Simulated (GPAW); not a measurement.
# In2S2 monolayer: work function by functional and basis, part 2 of 2

Wanted: work functions and dipole of In2S2 monolayer, with the cost of each level. Where a layer proves gapped, the work function hangs on where the smearing puts the Fermi level, and the band edges take its place.

GPAW 26.7.0; GPAW, PAW setups; layer in a repeated cell with vacuum, relaxation of atoms and in-plane cell (the session's first sound run).

So far, upper work function (eV): step 3 (the slab's potential, PBE, GPAW) 5.45; step 5 (RPBE) 5.33; step 6 (revPBE) 5.33; step 7 (LDA) 5.72; step 8 (GPAW, PAW setups) 5.89.

### Step 9. Real-space grid: mode = "fd"

Level of this step: GPAW, PAW setups; slab in vacuum (GPAW).

A real-space grid is a second complete basis, so it checks the plane-wave result.

The input, run.py:

```python
import json
import numpy as np
from ase import Atoms
from gpaw import GPAW

slab = Atoms(
    ['S', 'In', 'In', 'S'],
    positions=[
        [-0.00000, 2.25842, 7.00000],
        [0.00000, -0.00000, 8.17841],
        [-0.00000, 0.00000, 10.99807],
        [-0.00000, 2.25842, 12.17648]],
    cell=[[3.91168, -0.0, 0.0], [-1.95584, 3.38762, 0.0], [0.0, 0.0, 19.1765]],
    pbc=[True, True, False])

slab.calc = GPAW(mode='fd', h=0.18, xc='PBE', kpts={'size': (9, 9, 1), 'gamma': True},
                 occupations={'name': 'fermi-dirac', 'width': 0.05}, nbands='160%',
                 convergence={'density': 1e-05}, maxiter=200,
                 poissonsolver={'dipolelayer': 'xy'},
                 symmetry={'tolerance': 1e-3}, txt='slab.txt')
result = {}
energy = slab.get_potential_energy()
fermi = slab.calc.get_fermi_level()
v = slab.calc.get_electrostatic_potential().mean((0, 1)) - fermi
n = slab.calc.get_pseudo_density().mean((0, 1))
L = slab.cell[2, 2]
z = np.arange(len(v)) * L / len(v)
low, high = slab.positions[:, 2].min(), slab.positions[:, 2].max()
below, above = np.interp([low - 4.8, high + 4.8], z, v)
slopes = [np.interp(x, z, np.gradient(v, z)) for x in (low - 4.8, high + 4.8)]
eps = np.array([[slab.calc.get_eigenvalues(k, s) for k in range(len(slab.calc.get_ibz_k_points()))]
                for s in range(slab.calc.get_number_of_spins())]) - fermi
top, bottom = eps[eps < 0].max(), eps[eps > 0].min()
dipole = slab.get_dipole_moment()[2]
print(f'energy {energy:.4f} eV, Fermi level {fermi:.4f} eV, dipole {dipole:.5f} e A')
print(f'potential 4.8 A off the faces, from the Fermi level: lower {below:.4f} eV, upper {above:.4f} eV')
print(f'slope of the potential there: lower {slopes[0]:.5f}, upper {slopes[1]:.5f} eV/A')
print(f'nearest levels on the mesh: {top:.4f} and {bottom:.4f} eV')
print('magnetic moment', round(slab.get_magnetic_moment(), 3))
result.update(energy=energy, fermi=fermi, dipole=dipole, below=below, above=above, slopes=slopes, edges=[top, bottom],
              z=z.tolist(), v=v.tolist(), n=n.tolist(), positions=slab.positions.tolist(),
              forces=slab.get_forces(apply_constraint=False).tolist(), moments=slab.get_magnetic_moments().tolist())
json.dump(result, open('result.json', 'w'))
```

Command:

```sh
OMP_NUM_THREADS=1 OPENBLAS_NUM_THREADS=1 python run.py
```

Log:

```text
energy -15.9434 eV, Fermi level -5.4396 eV, dipole -0.00035 e A
potential 4.8 A off the faces, from the Fermi level: lower 5.4378 eV, upper 5.4413 eV
slope of the potential there: lower -0.00006, upper 0.00006 eV/A
nearest levels on the mesh: -0.9130 and 0.7759 eV
magnetic moment 0.0
```

Wall time 2 min (1 thread of Arm Neoverse V2, shared host); peak memory 0.65 GiB.

Numbers from this step:

```yaml
dipole_along_the_normal: -3.54e-4 e·Å
levels_nearest_the_fermi_level_on_the_mesh: -0.9130, 0.7759 eV from the Fermi level
upper_work_function: 5.441 eV
lower_work_function: 5.438 eV
upper_ionisation_energy: 6.354 eV
```

The highest filled level lies 0.913 eV under the Fermi level, so the ionisation energy from the upper face is 5.441 + 0.913 = 6.354 eV, against 6.356 eV in the base run.

### Step 10. Atomic orbitals: mode = "lcao"

Atom-centred orbitals end a few angstrom from the surface, which tests how much the density's tail matters.

Edit run.py of step 9 so:

```diff
@@ -15,4 +15,4 @@
 
-slab.calc = GPAW(mode='fd', h=0.18, xc='PBE', kpts={'size': (9, 9, 1), 'gamma': True},
-                 occupations={'name': 'fermi-dirac', 'width': 0.05}, nbands='160%',
+slab.calc = GPAW(mode='lcao', basis='dzp', h=0.18, xc='PBE', kpts={'size': (9, 9, 1), 'gamma': True},
+                 occupations={'name': 'fermi-dirac', 'width': 0.05}, nbands='120%',
                  convergence={'density': 1e-05}, maxiter=200,
```

Log:

```text
energy -14.6619 eV, Fermi level -5.3025 eV, dipole -0.00035 e A
potential 4.8 A off the faces, from the Fermi level: lower 5.3008 eV, upper 5.3043 eV
slope of the potential there: lower 0.00000, upper 0.00000 eV/A
nearest levels on the mesh: -0.9158 and 0.7772 eV
magnetic moment 0.0
```

The job ended after 48 s (1 thread; peak memory 0.31 GiB).

This step gave:

```yaml
levels_nearest_the_fermi_level_on_the_mesh: -0.9158, 0.7772 eV from the Fermi level
upper_work_function: 5.304 eV
lower_work_function: 5.301 eV
upper_ionisation_energy: 6.220 eV
```

The highest filled level lies 0.916 eV under the Fermi level, so the ionisation energy from the upper face is 5.304 + 0.916 = 6.220 eV, against 6.356 eV in the base run.

### Step 11. Cost and result by level

Times are for 1 thread of Arm Neoverse V2, shared host. The series side by side:

| no. | run | upper ionisation energy (eV) | time | memory (GiB) |
| --- | --- | --- | --- | --- |
| 1 | pw | 6.356 | 26 s | 0.22 |
| 2 | optPBE vdW | 6.585 | 31 s | 0.4 |
| 3 | RPBE | 6.287 | 26 s | 0.22 |
| 4 | revPBE | 6.277 | 26 s | 0.22 |
| 5 | LDA | 6.544 | 25 s | 0.21 |
| 6 | vdW DF2 | 6.745 | 31 s | 0.4 |
| 7 | fd | 6.354 | 2 min | 0.65 |
| 8 | lcao | 6.220 | 48 s | 0.31 |

### Step 12. Side by side

Results and costs are gathered.

This step: comparison of work functions, dipole and cost (GPAW 26.7.0).

Ladder, by row:

| step | code | work function, upper (eV) | work function, lower (eV) | dipole (e Å) | wall time (s) | peak memory (GiB) | threads |
| --- | --- | --- | --- | --- | --- | --- | --- |
| pw | GPAW | 5.445 | 5.442 | -3.53e-4 | 25.92 | 0.22 | 1 |
| optPBE-vdW | GPAW | 5.675 | 5.671 | -3.53e-4 | 31.49 | 0.4 | 1 |
| RPBE | GPAW | 5.329 | 5.326 | -3.53e-4 | 25.89 | 0.22 | 1 |
| revPBE | GPAW | 5.327 | 5.324 | -3.53e-4 | 25.92 | 0.22 | 1 |
| LDA | GPAW | 5.723 | 5.719 | -3.53e-4 | 24.96 | 0.21 | 1 |
| vdW-DF2 | GPAW | 5.893 | 5.889 | -3.53e-4 | 30.59 | 0.4 | 1 |
| fd | GPAW | 5.441 | 5.438 | -3.54e-4 | 120.1 | 0.65 | 1 |
| lcao | GPAW | 5.304 | 5.301 | -3.54e-4 | 48.48 | 0.31 | 1 |

### Step 13. Outcome

```json
{
  "work function, both faces (Fermi level placed in the gap by the smearing)": "5.45 eV",
  "ionisation energy from the upper face (highest filled level on the mesh)": "6.36 eV",
  "electron affinity from the upper face (lowest empty Kohn-Sham level on the mesh)": "4.67 eV",
  "dipole along the normal": "-3.5e-4 e Å"
}
```

In words: With plane waves and PBE the ionisation energy from the upper face is 6.36 eV and the Kohn-Sham electron affinity 4.67 eV. The levels nearest the Fermi level on the mesh lie 1.69 eV apart, so the slab is gapped there: the smearing puts the Fermi level inside the gap, and from either face the ionisation energy is the work function plus 0.91 eV. Both are Kohn-Sham levels on the mesh, and semilocal gaps are too small, so the affinity tends to come out too large and the ionisation energy too small. Work functions of a gapped slab move with the place of the Fermi level in the gap; over the runs without a planted fault the highest filled level on the mesh lies 6.22 (lcao) to 6.74 eV (vdW-DF2) under the upper vacuum level. The small printed dipole stands for a step of 4.8 meV from the lower to the upper face, and the probes find 3.6 meV; values this small are near the numerical noise of both. The layer's cell and atoms come from the relaxation; spin-orbit coupling and temperature are left out.

[Logs are printed without paths, hosts, clocks, repeated set-up lines and the standing remarks that a program may print on its own settings, such as how far it seeks lower states.]

[Hosts, paths, dates, database ids (printed as entryN), source tags and the programs' standing remarks are cut or masked in the printed files.]
